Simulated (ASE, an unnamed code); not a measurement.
# Settings and their price: twisted Zr2CO2 MXene alternating trilayer, 27.80° (585 atoms)

The cell holds 585 atoms: 117 C, 234 Zr and 234 O. Its edges and angles: a = 20.671 Å, b = 20.671 Å, c = 31.490 Å, α = 90.0°, β = 90.0°, γ = 120.0°. It derives from Zr2CO2 (Zr2CO2 MXene). Zr2CO2 MXene (a = 3.31 Å) under Zr2CO2 MXene (a = 3.31 Å), alternating trilayer, commensurate cell of 39 unit cells a layer, twist 27.80 deg; facing planes 2.88, 2.81 Å apart; 12 Å of vacuum; layers as built, displaced by a Gaussian of 0.01 Å. Regions: layer 1, 195 atoms (39 C, 78 Zr and 78 O); layer 2, 195 atoms (39 C, 78 Zr and 78 O); layer 3, 195 atoms (39 C, 78 Zr and 78 O). Vacuum lies along c.

Geometry: as built.

Reference run: Kohn-Sham DFT, PBE+D4, PAW (set soft_2), plane waves (unnamed code), cutoff 420 eV, k-mesh 3×3×1, gaussian smearing of 0.05 eV.

```
r.m.s. force component                           : 0.3192 eV/Å
gap (highest filled to lowest empty level) : 1.005 eV
SCF cycles                                       : 13
time                                             : 5.3 min on 1 × NVIDIA GB200 with 32 threads of Arm Neoverse V2, shared host
```

Variants, in no order:
A. support functions medium
B. cutoff 500 eV
C. functional r2SCAN+D4 (500 eV)

**Question.** Rank the variants by how far their forces lie from the reference's, least first.

B, A, C.

```csv
variant,"Δ force, r.m.s. (meV/Å)",share of r.m.s. force (%)
B. cutoff 500 eV,0.662,0.207
A. support functions medium,1.01,0.318
C. functional r2SCAN+D4 (500 eV),113,35.3
```

[Logs are printed without paths, hosts, clocks, repeated set-up lines and the standing remarks that a program may print on its own settings, such as how far it seeks lower states.]

[Hosts, paths, dates, database ids (printed as entryN), source tags and the programs' standing remarks are cut or masked in the printed files.]
